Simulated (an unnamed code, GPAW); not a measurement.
**Work function of Se/Fe(110) at several levels**

How far do functional and basis move the work function of Se/Fe(110)?

Calculated with GPAW 26.7.0 and the unnamed code; unnamed-code plane waves; slab in vacuum with a dipole correction, relaxation; PAW set soft_1, in the first sound run; inputs show where later runs differ.

Most raw output is cut from this account.

**1. Starting point**

The cell holds 18 atoms: 16 Fe and 2 Se. Cell: a = 4.971 Å, b = 4.971 Å, c = 26.311 Å, α = 90.0°, β = 90.0°, γ = 70.5°. Vacuum lies along c.

**2. Relaxing the atoms**

Forces are removed first; all later runs use this geometry. The lowest 8 atoms are held at bulk positions and keep their forces.

File input.yaml:

```yaml
crystal:
  lattice:
    - [4.058792924, -2.87, 0.0]
    - [4.058792924, 2.87, 0.0]
    - [0.0, 0.0, 26.311270806]
  atoms:
    - { symbol: Fe, position: [0.0, 0.0, 0.3420587347], spin: 2.5 }
    - { symbol: Fe, position: [0.25, 0.25, 0.4191890442], spin: 2.5 }
    - { symbol: Fe, position: [0.0, 0.0, 0.4963193538], spin: 2.5 }
    - { symbol: Fe, position: [0.25, 0.25, 0.5734496633], spin: 2.5 }
    - { symbol: Fe, position: [0.0, 0.5, 0.3420587347], spin: 2.5 }
    - { symbol: Fe, position: [0.25, 0.75, 0.4191890442], spin: 2.5 }
    - { symbol: Fe, position: [0.0, 0.5, 0.4963193538], spin: 2.5 }
    - { symbol: Fe, position: [0.25, 0.75, 0.5734496633], spin: 2.5 }
    - { symbol: Fe, position: [0.5, 0.0, 0.3420587347], spin: 2.5 }
    - { symbol: Fe, position: [0.75, 0.25, 0.4191890442], spin: 2.5 }
    - { symbol: Fe, position: [0.5, 0.0, 0.4963193538], spin: 2.5 }
    - { symbol: Fe, position: [0.75, 0.25, 0.5734496633], spin: 2.5 }
    - { symbol: Fe, position: [0.5, 0.5, 0.3420587347], spin: 2.5 }
    - { symbol: Fe, position: [0.75, 0.75, 0.4191890442], spin: 2.5 }
    - { symbol: Fe, position: [0.5, 0.5, 0.4963193538], spin: 2.5 }
    - { symbol: Fe, position: [0.75, 0.75, 0.5734496633], spin: 2.5 }
    - { symbol: Se, position: [0.0, 0.0, 0.6579412653] }
    - { symbol: Se, position: [0.5, 0.5, 0.6579412653] }
magnetization:
  spin_polarized: true
kpoints:
  mp_grid: { grid: [7, 7, 1] }
hamiltonian:
  xc: pbe
  pseudopotentials: { kind: paw, paw: { folder: soft_1 } }
scf:
  occupations: { method: fermi_dirac, width: 0.1 }
efield:
  axis: 3
  dipole_correction: true
  ramp_width: 0.05
relax:
  f_tol: 0.02
  max_steps: 60
  constraints: [{ sites: [0, 1, 4, 5, 8, 9, 12, 13] }]
output:
  write_potential: true
  write_density: true
  volumetric_format: npy
```

Run with:

```sh
> dft run input.yaml --threads 4 --pin off --max-ram 8192MiB --backend cpu --events-out ev --progress --plain --runs-dir out
```

Elapsed: 14 min, on 4 threads of Arm Neoverse V2, shared host; peak memory 4.1 GiB.

Step by step:

```csv
step,energy less that of the first step (eV),largest force component (eV/Å)
1,0.0000,1.9330
2,-0.7304,1.3826
3,-1.0641,0.5010
4,-1.1321,0.1500
5,-1.1411,0.0193
6,-1.1411,0.0193
```

Forces are held to the 8 operations that the run works with; a distortion that breaks them can't arise in this run.

The atoms that moved most (Å):

```
atom     dx     dy      dz  length
Se18  0.000  0.000  -0.518   0.518
Se17  0.000  0.000  -0.518   0.518
 Fe8  0.000  0.000  -0.126   0.126
Fe12  0.000  0.000  -0.126   0.126
Fe15  0.000  0.000  -0.042   0.042
 Fe3  0.000  0.000  -0.042   0.042
 Fe4  0.000  0.000   0.030   0.030
Fe16  0.000  0.000   0.030   0.030
```

Final coordinates:

```
Fe Se
1.0
     4.05879   -2.87000    0.00000
     4.05879    2.87000    0.00000
     0.00000    0.00000   26.31127
Fe Se
16 2
Direct
  0.00000 0.00000 0.34206
  0.25000 0.25000 0.41919
  0.00000 0.00000 0.49473
  0.25000 0.25000 0.57460
  0.00000 0.50000 0.34206
  0.25000 0.75000 0.41919
  0.00000 0.50000 0.49612
  0.25000 0.75000 0.56866
  0.50000 0.00000 0.34206
  0.75000 0.25000 0.41919
  0.50000 0.00000 0.49612
  0.75000 0.25000 0.56866
  0.50000 0.50000 0.34206
  0.75000 0.75000 0.41919
  0.50000 0.50000 0.49473
  0.75000 0.75000 0.57460
  0.00000 0.00000 0.63826
  0.50000 0.50000 0.63826
```

This step gave:

| Quantity | Value |
| --- | --- |
| free energy | -82622.9061 eV |
| smearing term TS | 0.5840 eV |
| magnetization | 38.50 μB |
| absolute magnetization | 40.37 μB |
| symmetry operations | 8 |
| upper work function | 4.536 eV |
| lower work function | 4.724 eV |
| dipole along the normal | 0.02413 e·Å |
| dipole field | 0.007123 V/Å |
| vacuum level above | 7.862 eV |
| vacuum level below | 8.050 eV |

The electrostatic potential energy of an electron (with the applied field's), less the Fermi level, planar mean oscillates, so the rows of the table below give means over windows of 1 Å about each position, cut where the curve ends. Its maxima inside the range that stand out by 2 % of the span (Å: eV): 10.1: -1.10, 12.0: -1.14, 14.0: -1.24. Its minima: 9.1: -18.8, 11.0: -18.8, 13.0: -18.9, 15.1: -19.0.

Table of electrostatic potential energy of an electron (with the applied field's), less the Fermi level, planar mean by z; means over each step:

z (Å), electrostatic potential energy of an electron (with the applied field's), less the Fermi level, planar mean (eV) and a bar from the least value:
```
        0        4.7 ##############################
        1        4.7 ##############################
        2        4.7 ##############################
        3        4.7 ##############################
        4        4.7 ##############################
        5        4.7 ##############################
        6        4.7 ##############################
        7        4.3 #############################
        8       -1.1 ######################
        9      -16.1 
       10       -4.6 #################
       11      -15.9 
       12       -5.0 ################
       13      -15.9 
       14       -5.1 ################
       15      -16.1 
       16       -5.2 ################
       17       -2.0 ####################
       18        2.8 ###########################
       19        4.4 ##############################
       20        4.5 ##############################
       21        4.5 ##############################
       22        4.5 ##############################
       23        4.5 ##############################
       24        4.5 ##############################
       25        4.5 ##############################
       26        4.6 ##############################
```

The valence density, planar mean (density) oscillates, so the rows of the table below give means over windows of 1.97 Å about each position, cut where the curve ends. Its maxima inside the range that stand out by 2 % of the span (Å: e/Å³): 9.1: 3.22, 11.0: 3.20, 13.0: 3.26, 15.1: 3.19, 16.8: 1.85. Its minima: 10.1: 0.300, 12.0: 0.307, 14.0: 0.311, 16.1: 0.345.

Valence density, planar mean against z; means over each step:

| z (Å) | density (e/Å³) | rho spin (e/Å³) |
| --- | --- | --- |
| 4.93 | 1.6e-4 | -7.3e-6 |
| 6.90 | 0.0204 | 0.00274 |
| 8.87 | 1.35 | 0.233 |
| 10.84 | 1.39 | 0.206 |
| 12.80 | 1.39 | 0.203 |
| 14.78 | 1.39 | 0.189 |
| 16.75 | 0.721 | 0.00505 |
| 18.71 | 0.0225 | 2.7e-4 |
| 20.69 | 6.4e-5 | 4.1e-6 |

Site moment by atom:

```
atom  site moment (μB)
 Fe1              2.67
 Fe2              2.43
 Fe3              2.34
 Fe4              2.56
 Fe5              2.66
 Fe6              2.42
 Fe7              2.42
 Fe8              1.88
 Fe9              2.66
Fe10              2.42
Fe11              2.42
Fe12              1.88
Fe13              2.67
Fe14              2.43
Fe15              2.34
Fe16              2.56
Se17             -0.03
Se18             -0.03
```

The relaxation lowered the energy of the cell by 1.14 eV.

**3. Plane waves, PBE**

The work function is the vacuum plateau of the electrostatic potential less the Fermi level; a dipole layer lets the two faces have plateaus of their own.

This step: GPAW, PAW setups; slab in vacuum (GPAW 26.7.0).

File run.py:

```python
import json
import numpy as np
from ase import Atoms
from gpaw import GPAW, PW

slab = Atoms(
    ['Fe', 'Fe', 'Fe', 'Fe', 'Fe', 'Fe', 'Fe', 'Fe', 'Fe', 'Fe', 'Fe', 'Fe', 'Fe', 'Fe', 'Fe', 'Fe', 'Se', 'Se'],
    positions=[
        [0.00000, 0.00000, 9.00000],
        [2.02940, 0.00000, 11.02940],
        [0.00000, -0.00000, 13.01690],
        [2.02940, 0.00000, 15.11844],
        [2.02940, 1.43500, 9.00000],
        [4.05879, 1.43500, 11.02940],
        [2.02940, 1.43500, 13.05367],
        [4.05879, 1.43500, 14.96229],
        [2.02940, -1.43500, 9.00000],
        [4.05879, -1.43500, 11.02940],
        [2.02940, -1.43500, 13.05367],
        [4.05879, -1.43500, 14.96229],
        [4.05879, 0.00000, 9.00000],
        [6.08819, 0.00000, 11.02940],
        [4.05879, 0.00000, 13.01690],
        [6.08819, 0.00000, 15.11844],
        [-0.00000, 0.00000, 16.79342],
        [4.05879, 0.00000, 16.79342]],
    cell=[[4.05879, -2.87, 0.0], [4.05879, 2.87, 0.0], [0.0, 0.0, 26.31127]],
    pbc=[True, True, False],
    magmoms=[2.5, 2.5, 2.5, 2.5, 2.5, 2.5, 2.5, 2.5, 2.5, 2.5, 2.5, 2.5, 2.5, 2.5, 2.5, 2.5, 0.0, 0.0])

slab.calc = GPAW(mode=PW(400), xc='PBE', kpts={'size': (7, 7, 1), 'gamma': True},
                 occupations={'name': 'fermi-dirac', 'width': 0.1}, nbands='160%',
                 convergence={'density': 1e-05}, maxiter=200,
                 poissonsolver={'dipolelayer': 'xy'},
                 symmetry={'tolerance': 1e-3}, txt='slab.txt')
result = {}
energy = slab.get_potential_energy()
fermi = slab.calc.get_fermi_level()
v = slab.calc.get_electrostatic_potential().mean((0, 1)) - fermi
n = slab.calc.get_pseudo_density().mean((0, 1))
L = slab.cell[2, 2]
z = np.arange(len(v)) * L / len(v)
low, high = slab.positions[:, 2].min(), slab.positions[:, 2].max()
below, above = np.interp([low - 6.8, high + 6.8], z, v)
slopes = [np.interp(x, z, np.gradient(v, z)) for x in (low - 6.8, high + 6.8)]
eps = np.array([[slab.calc.get_eigenvalues(k, s) for k in range(len(slab.calc.get_ibz_k_points()))]
                for s in range(slab.calc.get_number_of_spins())]) - fermi
top, bottom = eps[eps < 0].max(), eps[eps > 0].min()
dipole = slab.get_dipole_moment()[2]
print(f'energy {energy:.4f} eV, Fermi level {fermi:.4f} eV, dipole {dipole:.5f} e A')
print(f'potential 6.8 A off the faces, from the Fermi level: lower {below:.4f} eV, upper {above:.4f} eV')
print(f'slope of the potential there: lower {slopes[0]:.5f}, upper {slopes[1]:.5f} eV/A')
print(f'nearest levels on the mesh: {top:.4f} and {bottom:.4f} eV')
print('magnetic moment', round(slab.get_magnetic_moment(), 3))
result.update(energy=energy, fermi=fermi, dipole=dipole, below=below, above=above, slopes=slopes, edges=[top, bottom],
              z=z.tolist(), v=v.tolist(), n=n.tolist(), positions=slab.positions.tolist(),
              forces=slab.get_forces(apply_constraint=False).tolist(), moments=slab.get_magnetic_moments().tolist())
json.dump(result, open('result.json', 'w'))
```

Run with:

```sh
> OMP_NUM_THREADS=1 OPENBLAS_NUM_THREADS=1 python run.py
```

Hardware: 1 thread.

Numbers from this step:

```
dipole along the normal                    : 0.02551 e·Å
levels nearest the Fermi level on the mesh : -7.83e-5, 0.004327 eV from the Fermi level
upper work function                        : 4.530 eV
lower work function                        : 4.744 eV
sum of the site moments                    : 38.36 μB
```

The electrostatic potential energy of an electron (without an applied field's), less the Fermi level, planar mean oscillates, so the rows of the table below give means over windows of 2 Å about each position, cut where the curve ends. Its maxima inside the range that stand out by 2 % of the span (Å: eV): 10.0: -0.878, 12.0: -1.06, 14.0: -1.20, 16.0: -3.16. Its minima: 9.1: -21.1, 11.1: -21.2, 13.1: -21.3, 15.1: -21.1, 16.8: -16.0.

Table of electrostatic potential energy of an electron (without an applied field's), less the Fermi level, planar mean by z; means over each step:

| z (Å) | electrostatic potential energy of an electron (without an applied field's), less the Fermi level, planar mean (eV) |
| --- | --- |
| 1.00 | 4.73 |
| 3.00 | 4.74 |
| 5.00 | 4.74 |
| 7.00 | 3.92 |
| 9.00 | -9.72 |
| 11.00 | -9.78 |
| 13.00 | -9.83 |
| 15.00 | -10.3 |
| 17.00 | -6.19 |
| 19.00 | 4.33 |
| 21.00 | 4.53 |
| 23.00 | 4.53 |
| 25.00 | 4.53 |

The pseudo valence density, planar mean oscillates, so the rows of the table below give means over windows of 2 Å about each position, cut where the curve ends. Its maxima inside the range that stand out by 2 % of the span (Å: e/Å³): 9.1: 1.38, 10.9: 1.34, 13.1: 1.39, 14.9: 1.30, 17.3: 0.304. Its minima: 10.1: 0.301, 12.0: 0.305, 14.1: 0.313, 16.8: 0.172.

Pseudo valence density, planar mean against z; means over each step:

z (Å), pseudo valence density, planar mean (e/Å³) and a bar:
```
     3.00       0.00 
     5.00       0.00 
     7.00       0.03 #
     9.00       0.66 ############################
    11.00       0.68 ##############################
    13.00       0.69 ##############################
    15.00       0.69 ##############################
    17.00       0.25 ###########
    19.00       0.01 
    21.00       0.00
```

Site moment by atom:

```
atom  site moment (μB)
 Fe1              2.63
 Fe2              2.41
 Fe3              2.34
 Fe4              2.53
 Fe5              2.62
 Fe6              2.41
 Fe7              2.40
 Fe8              1.88
 Fe9              2.62
Fe10              2.41
Fe11              2.40
Fe12              1.88
Fe13              2.63
Fe14              2.41
Fe15              2.34
Fe16              2.53
Se17             -0.03
Se18             -0.03
```

Force by atom:

| atom | x (eV/Å) | y (eV/Å) | z (eV/Å) | size |
| --- | --- | --- | --- | --- |
| Fe1 | 0.000 | 0.000 | 0.155 | 0.155 |
| Fe2 | 0.000 | 0.000 | -0.099 | 0.099 |
| Fe3 | 0.000 | 0.000 | -0.013 | 0.013 |
| Fe4 | 0.000 | 0.000 | 0.070 | 0.070 |
| Fe5 | 0.000 | 0.000 | 0.134 | 0.134 |
| Fe6 | 0.000 | 0.000 | -0.367 | 0.367 |
| Fe7 | 0.000 | 0.000 | 0.015 | 0.015 |
| Fe8 | 0.000 | 0.000 | -0.024 | 0.024 |
| Fe9 | 0.000 | 0.000 | 0.134 | 0.134 |
| Fe10 | 0.000 | 0.000 | -0.367 | 0.367 |
| Fe11 | 0.000 | 0.000 | 0.015 | 0.015 |
| Fe12 | 0.000 | 0.000 | -0.024 | 0.024 |
| Fe13 | 0.000 | 0.000 | 0.155 | 0.155 |
| Fe14 | 0.000 | 0.000 | -0.099 | 0.099 |
| Fe15 | 0.000 | 0.000 | -0.013 | 0.013 |
| Fe16 | 0.000 | 0.000 | 0.070 | 0.070 |
| Se17 | 0.000 | 0.000 | 0.130 | 0.130 |
| Se18 | 0.000 | 0.000 | 0.130 | 0.130 |

The potential is flat to 8.1e-5 eV/Å where it is read, so the vacuum is wide enough. The geometry is the other program's minimum; here the largest force on a free atom is 0.13 eV/Å.

**4. Self-consistent run: xc = "LDA"**

The same geometry under LDA, to see how far the functional moves the levels against the vacuum.

Changes to run.py since step 3:

```diff
@@ -30,3 +30,3 @@
 
-slab.calc = GPAW(mode=PW(400), xc='PBE', kpts={'size': (7, 7, 1), 'gamma': True},
+slab.calc = GPAW(mode=PW(400), xc='LDA', kpts={'size': (7, 7, 1), 'gamma': True},
                  occupations={'name': 'fermi-dirac', 'width': 0.1}, nbands='160%',
```

Numbers from this step:

```yaml
dipole_along_the_normal: 0.04118 e·Å
levels_nearest_the_fermi_level_on_the_mesh: -0.002984, 7.54e-4 eV from the Fermi level
upper_work_function: 4.760 eV
lower_work_function: 5.096 eV
sum_of_the_site_moments: 36.61 μB
```

The electrostatic potential energy of an electron (without an applied field's), less the Fermi level, planar mean oscillates, so the rows of the table below give means over windows of 2 Å about each position, cut where the curve ends. Its maxima inside the range that stand out by 2 % of the span (Å: eV): 10.0: -0.449, 12.0: -0.645, 14.0: -0.777, 16.0: -2.76. Its minima: 9.1: -20.7, 11.1: -20.9, 13.1: -20.9, 15.1: -20.7, 16.8: -15.7.

Electrostatic potential energy of an electron (without an applied field's), less the Fermi level, planar mean against z; means over each step:

```
z (Å)  electrostatic potential energy of an electron (without an applied field's), less the Fermi level, planar mean (eV)
 1.00                                                                                                                5.08
 3.00                                                                                                                5.10
 5.00                                                                                                                5.09
 7.00                                                                                                                4.30
 9.00                                                                                                               -9.31
11.00                                                                                                               -9.39
13.00                                                                                                               -9.44
15.00                                                                                                               -9.89
17.00                                                                                                               -5.90
19.00                                                                                                                4.57
21.00                                                                                                                4.76
23.00                                                                                                                4.76
25.00                                                                                                                4.76
```

The pseudo valence density, planar mean oscillates, so the rows of the table below give means over windows of 2 Å about each position, cut where the curve ends. Its maxima inside the range that stand out by 2 % of the span (Å: e/Å³): 9.1: 1.38, 10.9: 1.34, 13.1: 1.39, 14.9: 1.29, 17.3: 0.304. Its minima: 10.1: 0.301, 12.0: 0.305, 14.1: 0.313, 16.8: 0.170.

The pseudo valence density, planar mean by z; means over each step:

z (Å), pseudo valence density, planar mean (e/Å³) and a bar:
```
     3.00       0.00 
     5.00       0.00 
     7.00       0.03 #
     9.00       0.66 ############################
    11.00       0.68 ##############################
    13.00       0.69 ##############################
    15.00       0.69 ##############################
    17.00       0.24 ###########
    19.00       0.01 
    21.00       0.00
```

Site moment by atom:

| atom | site moment (μB) |
| --- | --- |
| Fe1 | 2.52 |
| Fe2 | 2.31 |
| Fe3 | 2.25 |
| Fe4 | 2.37 |
| Fe5 | 2.51 |
| Fe6 | 2.31 |
| Fe7 | 2.28 |
| Fe8 | 1.77 |
| Fe9 | 2.51 |
| Fe10 | 2.31 |
| Fe11 | 2.28 |
| Fe12 | 1.77 |
| Fe13 | 2.52 |
| Fe14 | 2.31 |
| Fe15 | 2.25 |
| Fe16 | 2.37 |
| Se17 | -0.03 |
| Se18 | -0.03 |

Force by atom:

| atom | x (eV/Å) | y (eV/Å) | z (eV/Å) | size |
| --- | --- | --- | --- | --- |
| Fe1 | 0.000 | 0.000 | 0.828 | 0.828 |
| Fe2 | 0.000 | 0.000 | -0.103 | 0.103 |
| Fe3 | 0.000 | 0.000 | -0.067 | 0.067 |
| Fe4 | 0.000 | 0.000 | -0.270 | 0.270 |
| Fe5 | 0.000 | 0.000 | 0.825 | 0.825 |
| Fe6 | 0.000 | 0.000 | -0.328 | 0.328 |
| Fe7 | 0.000 | 0.000 | 0.067 | 0.067 |
| Fe8 | 0.000 | 0.000 | -0.039 | 0.039 |
| Fe9 | 0.000 | 0.000 | 0.825 | 0.825 |
| Fe10 | 0.000 | 0.000 | -0.328 | 0.328 |
| Fe11 | 0.000 | 0.000 | 0.067 | 0.067 |
| Fe12 | 0.000 | 0.000 | -0.039 | 0.039 |
| Fe13 | 0.000 | 0.000 | 0.828 | 0.828 |
| Fe14 | 0.000 | 0.000 | -0.103 | 0.103 |
| Fe15 | 0.000 | 0.000 | -0.067 | 0.067 |
| Fe16 | 0.000 | 0.000 | -0.270 | 0.270 |
| Se17 | 0.000 | 0.000 | -0.913 | 0.913 |
| Se18 | 0.000 | 0.000 | -0.913 | 0.913 |

The upper face's work function is 4.760 eV, against 4.530 eV in the first plane-wave PBE run at this geometry.

**5. Self-consistent run: xc = "RPBE"**

The same geometry under RPBE, to see how far the functional moves the levels against the vacuum.

Changes to run.py since step 4:

```diff
@@ -30,3 +30,3 @@
 
-slab.calc = GPAW(mode=PW(400), xc='LDA', kpts={'size': (7, 7, 1), 'gamma': True},
+slab.calc = GPAW(mode=PW(400), xc='RPBE', kpts={'size': (7, 7, 1), 'gamma': True},
                  occupations={'name': 'fermi-dirac', 'width': 0.1}, nbands='160%',
```

Hardware: 1 thread.

This step gave:

| Property | Result |
| --- | --- |
| dipole along the normal | 0.01418 e·Å |
| levels nearest the Fermi level on the mesh | -0.002934, 0.001154 eV from the Fermi level |
| upper work function | 4.454 eV |
| lower work function | 4.580 eV |
| sum of the site moments | 39.16 μB |

The upper face's work function is 4.454 eV, against 4.530 eV in the first plane-wave PBE run at this geometry.

**6. OptPBE vdW: xc = "optPBE-vdW"**

The same geometry under optPBE-vdW, to see how far the functional moves the levels against the vacuum (the van der Waals functionals take revPBE setups).

Changes to run.py since step 5:

```diff
@@ -30,3 +30,3 @@
 
-slab.calc = GPAW(mode=PW(400), xc='RPBE', kpts={'size': (7, 7, 1), 'gamma': True},
+slab.calc = GPAW(mode=PW(400), xc='optPBE-vdW', kpts={'size': (7, 7, 1), 'gamma': True},
                  occupations={'name': 'fermi-dirac', 'width': 0.1}, nbands='160%',
```

This step gave:

| Property | Result |
| --- | --- |
| dipole along the normal | 0.02083 e·Å |
| levels nearest the Fermi level on the mesh | -0.003016, 0.002437 eV from the Fermi level |
| upper work function | 4.759 eV |
| lower work function | 4.937 eV |
| sum of the site moments | 37.76 μB |

The upper face's work function is 4.759 eV, against 4.530 eV in the first plane-wave PBE run at this geometry.

(Part 1 of 2 ends here.)

[Logs are printed without paths, hosts, clocks, repeated set-up lines and the standing remarks that a program may print on its own settings, such as how far it seeks lower states.]

[Hosts, paths, dates, database ids (printed as entryN), source tags and the programs' standing remarks are cut or masked in the printed files.]
